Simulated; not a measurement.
# A defect in a wire: (5,5) C nanotube, O in place of one C, part 2 of 3

What does the defect do to the conductance?

DFT PBE, plane waves, PAW; relaxation of a wire's period (the session's first sound run).

So far, conductance of the lead as this run defines it (G₀): step 3 (bands of the perfect wire) 2.00.

## (4) Relaxation of the scattering region

This step: DFT PBE, plane waves, PAW; relaxation of a junction in a wire, ends held.

System of this step: (5,5) C nanotube, O in place of one C. The cell holds 180 atoms: 179 C and 1 O. Its edges and angles: a = 13.580 Å, b = 13.543 Å, c = 22.192 Å, α = 90.0°, β = 90.0°, γ = 90.0°. Regions: held atoms, 120 atoms (120 C); free atoms, 60 atoms (59 C and 1 O). Vacuum lies along a and b. The structure's axis is c.

60 atoms at the defect are free to relax, while 120 stay where the perfect wire has them, so that the ends still repeat as a lead.

File input.yaml:

```yaml
crystal:
  lattice:
    - [13.58, 0.0, 0.0]
    - [0.0, 13.543, 0.0]
    - [0.0, 0.0, 22.191600525]
  atoms:
    - { symbol: C, position: [0.731233563, 0.603272238, 0.0] }
    - { symbol: C, position: [0.75304852, 0.500075402, 0.0] }
    - { symbol: C, position: [0.24695148, 0.499924598, 0.055555556] }
    - { symbol: C, position: [0.268766437, 0.396727762, 0.055555556] }
    - { symbol: C, position: [0.330722799, 0.688588109, 0.055555556] }
    - { symbol: C, position: [0.421793399, 0.741394448, 0.055555556] }
    - { symbol: C, position: [0.421772649, 0.258507556, 0.055555556] }
    - { symbol: C, position: [0.526405849, 0.247529145, 0.055555556] }
    - { symbol: C, position: [0.626614264, 0.71989074, 0.055555556] }
    - { symbol: C, position: [0.704773123, 0.649279871, 0.055555556] }
    - { symbol: C, position: [0.704702633, 0.350892778, 0.055555556] }
    - { symbol: C, position: [0.747494885, 0.447258868, 0.055555556] }
    - { symbol: C, position: [0.252505115, 0.552741132, 0.0] }
    - { symbol: C, position: [0.295297367, 0.649107222, 0.0] }
    - { symbol: C, position: [0.295226877, 0.350720129, 0.0] }
    - { symbol: C, position: [0.373385736, 0.28010926, 0.0] }
    - { symbol: C, position: [0.473594151, 0.752470855, 0.0] }
    - { symbol: C, position: [0.578227351, 0.741492444, 0.0] }
    - { symbol: C, position: [0.578206601, 0.258605552, 0.0] }
    - { symbol: C, position: [0.669277201, 0.311411891, 0.0] }
    - { symbol: C, position: [0.731233563, 0.603272238, 0.111111111] }
    - { symbol: C, position: [0.75304852, 0.500075402, 0.111111111] }
    - { symbol: C, position: [0.24695148, 0.499924598, 0.166666667] }
    - { symbol: C, position: [0.268766437, 0.396727762, 0.166666667] }
    - { symbol: C, position: [0.330722799, 0.688588109, 0.166666667] }
    - { symbol: C, position: [0.421793399, 0.741394448, 0.166666667] }
    - { symbol: C, position: [0.421772649, 0.258507556, 0.166666667] }
    - { symbol: C, position: [0.526405849, 0.247529145, 0.166666667] }
    - { symbol: C, position: [0.626614264, 0.71989074, 0.166666667] }
    - { symbol: C, position: [0.704773123, 0.649279871, 0.166666667] }
[... 144 atom lines left out ...]
    - { symbol: C, position: [0.295226877, 0.350720129, 0.888888889] }
    - { symbol: C, position: [0.373385736, 0.28010926, 0.888888889] }
    - { symbol: C, position: [0.473594151, 0.752470855, 0.888888889] }
    - { symbol: C, position: [0.578227351, 0.741492444, 0.888888889] }
    - { symbol: C, position: [0.578206601, 0.258605552, 0.888888889] }
    - { symbol: C, position: [0.669277201, 0.311411891, 0.888888889] }
magnetization:
  spin_polarized: true
kpoints:
  mp_grid: { grid: [1, 1, 2] }
scf:
  occupations: { method: fermi_dirac, width: 0.1 }
hamiltonian:
  xc: pbe
relax:
  constraints:
    - { sites: [0, 1, 2, 3, 4, 5, 6, 7, 8, 9, 10, 11, 12, 13, 14, 15, 16, 17, 18, 19, 20, 21, 22, 23, 24, 25, 26, 27, 28, 29, 30, 31, 32, 33, 34, 35, 36, 37, 38, 39, 40, 41, 42, 43, 44, 45, 46, 47, 48, 49, 50, 51, 52, 53, 54, 55, 56, 57, 58, 59, 120, 121, 122, 123, 124, 125, 126, 127, 128, 129, 130, 131, 132, 133, 134, 135, 136, 137, 138, 139, 140, 141, 142, 143, 144, 145, 146, 147, 148, 149, 150, 151, 152, 153, 154, 155, 156, 157, 158, 159, 160, 161, 162, 163, 164, 165, 166, 167, 168, 169, 170, 171, 172, 173, 174, 175, 176, 177, 178, 179] }
  f_tol: 0.04
  max_steps: 35
```

Run with:

```console
> dft run input.yaml --threads 16 --pin off --max-ram 61440MiB --backend cuda --events-out ev --progress --plain --runs-dir out
```

Numbers of over 12 decimals in the logs are rounded to 6 here.

What it wrote:

```text
Warning: crystal.symmetry: narrowed to the stabiliser of the relax constraints — unitary ops 2 → 1; lowered at sites 42, 43, 44, 45, 46, 47, 48, 49, 50, 51, 102, 103, 104, 105, 106, 107, 108, 109, 110, 111 (the operations that carried what is held of a site onto what its image site leaves free; the constrained walk keeps no symmetry that its constraints do not admit)
[...]
Crystal: 180 atoms, lattice volume = 4081.345 Å³
Basis set: ecut = 420 eV, 79803 PW (Γ), exchange–correlation on 192×192×300 points (8 copies of the dense FFT grid, shifted against one another)
Bands: 542, of which v1, the nominal top of the filled ones, is band 361 counted from 1 (360 counted from 0)
Symmetry: 1 space group operations
k-points: 2
[...]
Starting moments: Σ|m| = 0.3 μB on 1 of 180 sites
[...]
SCF iter   1: F=—  HF=-45548.581698 eV  |F-HF|=—  |Δ(HF+E_count)|=         —  Δρ=4.02e-2 (↑4.02e-2 ↓4.01e-2)  dr2=2.59e2  dr2_m=5.40e-2  M=0.022 μB ∫|m|=0.091 μB  β_m=0.30  ethr=3.10e-3  ⟨swp⟩=6.0  Hψ=10381  notcnv=0  defer=475
[...]
spin=Collinear: LDOS preconditioning applied to the charge; magnetization (m = ρ↑ − ρ↓) channel mixes plain (no charge-response kernel on spin).
SCF iter   2: F=—  HF=-45479.428204 eV  |F-HF|=—  |Δ(HF+E_count)|=    6.92e1  Δρ=2.43e-2 (↑2.43e-2 ↓2.42e-2)  dr2=8.41e1  dr2_m=3.15e-2  M=0.040 μB ∫|m|=0.093 μB  β_m=0.30  ethr=3.10e-3  ⟨swp⟩=3.0  Hψ=4262  notcnv=0  defer=540
[...]
SCF iter   7: F=—  HF=-45449.990306 eV  |F-HF|=—  |Δ(HF+E_count)|=   6.44e-3  Δρ=2.68e-4 (↑2.68e-4 ↓2.29e-4)  dr2=1.04e-3  dr2_m=1.97e-3  M=0.010 μB ∫|m|=0.034 μB  β_m=0.30  ethr=8.96e-7  ⟨swp⟩=2.0  Hψ=3447  notcnv=0  defer=545
[...]
spin-set hold released at iteration 7 (site moments contracting): the magnetisation degrees of freedom join the quasi-Newton model from the next iteration; the mixer history was flushed
SCF iter   8: F=—  HF=-45449.991036 eV  |F-HF|=—  |Δ(HF+E_count)|=   7.30e-4  Δρ=2.04e-4 (↑2.04e-4 ↓1.74e-4)  dr2=5.99e-4  dr2_m=1.14e-3  M=0.008 μB ∫|m|=0.029 μB  β_m=0.65  ethr=1.44e-7  ⟨swp⟩=2.0  Hψ=3287  notcnv=0  defer=545
[...]
SCF iter  12: F=-45449.992121 eV  HF=-45449.992121 eV  |F-HF|=4.43e-7  |Δ(HF+E_count)|=   2.07e-6  Δρ=2.41e-6 (↑1.88e-6 ↓2.41e-6)  dr2=1.17e-7  dr2_m=1.38e-7  M=0.001 μB ∫|m|=0.006 μB  ethr=1.50e-10  ⟨swp⟩=2.0  Hψ=3632  notcnv=0
[...]
SCF 1 converged in 12 iterations: F = -45449.992121 eV  dr2 = 1.17e-7
[...]
relax step   1: F+E_penalty+E_count = -45449.99212112 eV  Δ(F+E_penalty+E_count) = +0.000e0 eV  max|allowed force component| = 3.288e0 eV/Å  Δτ_max = 0.0000 Å  (12 SCF iters, dr2 threshold 4.00e-5 eV, accepted)
[...]
SCF 2 converged in 6 iterations: F = -45450.383250 eV  dr2 = 3.08e-5
[...]
relax step   2: F+E_penalty+E_count = -45450.38325015 eV  Δ(F+E_penalty+E_count) = -3.911e-1 eV  max|allowed force component| = 1.690e0 eV/Å  Δτ_max = 0.0844 Å  (6 SCF iters, dr2 threshold 1.00e-4 eV, accepted)
[...]
SCF 3 converged in 8 iterations: F = -45450.581959 eV  dr2 = 8.76e-6
[...]
relax step   3: F+E_penalty+E_count = -45450.58195928 eV  Δ(F+E_penalty+E_count) = -1.987e-1 eV  max|allowed force component| = 3.959e-1 eV/Å  Δτ_max = 0.1882 Å  (8 SCF iters, dr2 threshold 1.00e-4 eV, accepted)
[...]
relax step   4: F+E_penalty+E_count = -45450.59716858 eV  Δ(F+E_penalty+E_count) = -1.521e-2 eV  max|allowed force component| = 8.578e-2 eV/Å  Δτ_max = 0.0478 Å  (7 SCF iters, dr2 threshold 9.80e-6 eV, accepted)
[...]
SCF 5 converged in 9 iterations: F = -45450.598151 eV  dr2 = 3.01e-9
relax step   5: F+E_penalty+E_count = -45450.59815121 eV  Δ(F+E_penalty+E_count) = -9.826e-4 eV  max|allowed force component| = 3.053e-2 eV/Å  Δτ_max = 0.0068 Å  (9 SCF iters, accepted)
SCF converged after 9 iterations
[...]
- { symbol: C, position: [0.294528, 0.350737, 0.555612] }
    - { symbol: C, position: [0.372747, 0.280258, 0.555622] }
    - { symbol: C, position: [0.472536, 0.752230, 0.555543] }
    - { symbol: C, position: [0.576891, 0.739359, 0.555578] }
    - { symbol: C, position: [0.577568, 0.260727, 0.555353] }
    - { symbol: C, position: [0.668085, 0.314151, 0.555507] }
    - { symbol: C, position: [0.731233563, 0.603272, 0.666667] }
    - { symbol: C, position: [0.75304852, 0.500075402, 0.666667] }
    - { symbol: C, position: [0.24695148, 0.499924598, 0.722222] }
    - { symbol: C, position: [0.268766437, 0.396728, 0.722222] }
    - { symbol: C, position: [0.330722799, 0.688588109, 0.722222] }
    - { symbol: C, position: [0.421793399, 0.741394, 0.722222] }
    - { symbol: C, position: [0.421772649, 0.258507556, 0.722222] }
    - { symbol: C, position: [0.526405849, 0.247529, 0.722222] }
    - { symbol: C, position: [0.626614264, 0.71989074, 0.722222] }
    - { symbol: C, position: [0.704773123, 0.649280, 0.722222] }
    - { symbol: C, position: [0.704702633, 0.350892778, 0.722222] }
    - { symbol: C, position: [0.747494885, 0.447258868, 0.722222] }
    - { symbol: C, position: [0.252505115, 0.552741132, 0.666667] }
    - { symbol: C, position: [0.295297367, 0.649107222, 0.666667] }
    - { symbol: C, position: [0.295226877, 0.350720129, 0.666667] }
    - { symbol: C, position: [0.373386, 0.28010926, 0.666667] }
    - { symbol: C, position: [0.473594151, 0.752470855, 0.666667] }
    - { symbol: C, position: [0.578227351, 0.741492444, 0.666667] }
    - { symbol: C, position: [0.578206601, 0.258605552, 0.666667] }
    - { symbol: C, position: [0.669277, 0.311412, 0.666667] }
    - { symbol: C, position: [0.731233563, 0.603272, 0.777778] }
    - { symbol: C, position: [0.75304852, 0.500075402, 0.777778] }
    - { symbol: C, position: [0.24695148, 0.499924598, 0.833333] }
    - { symbol: C, position: [0.268766437, 0.396728, 0.833333] }
    - { symbol: C, position: [0.330722799, 0.688588109, 0.833333] }
    - { symbol: C, position: [0.421793399, 0.741394, 0.833333] }
    - { symbol: C, position: [0.421772649, 0.258507556, 0.833333] }
    - { symbol: C, position: [0.526405849, 0.247529, 0.833333] }
    - { symbol: C, position: [0.626614264, 0.71989074, 0.833333] }
    - { symbol: C, position: [0.704773123, 0.649280, 0.833333] }
    - { symbol: C, position: [0.704702633, 0.350892778, 0.833333] }
    - { symbol: C, position: [0.747494885, 0.447258868, 0.833333] }
    - { symbol: C, position: [0.252505115, 0.552741132, 0.777778] }
    - { symbol: C, position: [0.295297367, 0.649107222, 0.777778] }
[...]
- { symbol: C, position: [0.626614264, 0.71989074, 0.944444] }
    - { symbol: C, position: [0.704773123, 0.649280, 0.944444] }
    - { symbol: C, position: [0.704702633, 0.350892778, 0.944444] }
    - { symbol: C, position: [0.747494885, 0.447258868, 0.944444] }
    - { symbol: C, position: [0.252505115, 0.552741132, 0.888889] }
    - { symbol: C, position: [0.295297367, 0.649107222, 0.888889] }
    - { symbol: C, position: [0.295226877, 0.350720129, 0.888889] }
    - { symbol: C, position: [0.373386, 0.28010926, 0.888889] }
    - { symbol: C, position: [0.473594151, 0.752470855, 0.888889] }
    - { symbol: C, position: [0.578227351, 0.741492444, 0.888889] }
    - { symbol: C, position: [0.578206601, 0.258605552, 0.888889] }
    - { symbol: C, position: [0.669277, 0.311412, 0.888889] }
```

Run time: 13 s. Hardware: 1 × NVIDIA GB200 with 16 threads of Arm Neoverse V2, shared host; peak memory 2.1 GiB.

Relaxation path:

```tsv
step	energy less that of the first step (eV)	largest force component (eV/Å)
1	0.0000	3.2878
2	-0.3911	1.6902
3	-0.5898	0.3959
4	-0.6050	0.0858
5	-0.6060	0.0305
```

The atoms that moved most (Å):

```tsv
atom	dx	dy	dz	length
O82	0.261	0.008	-0.003	0.261
C92	0.084	-0.036	0.046	0.103
C72	0.075	-0.034	-0.050	0.096
C90	-0.049	-0.071	0.000	0.086
C81	-0.083	0.003	-0.002	0.083
C70	-0.048	-0.066	-0.002	0.081
C102	0.075	0.002	-0.002	0.075
C89	-0.043	-0.058	-0.003	0.072
```

Numbers from this step:

```yaml
energy_at_zero_smearing: -45450.5000 eV
```

The largest force component on a free atom ends at 0.031 eV/Å, under the limit of 0.04. O ends nearest to C at 1.51 Å, C at 1.51 Å and C at 1.53 Å.

(Part 2 of 3 ends here.)

[Logs are printed without paths, hosts, clocks, repeated set-up lines and the standing remarks that a program may print on its own settings, such as how far it seeks lower states.]

[Hosts, paths, dates, database ids (printed as entryN), source tags and the programs' standing remarks are cut or masked in the printed files.]
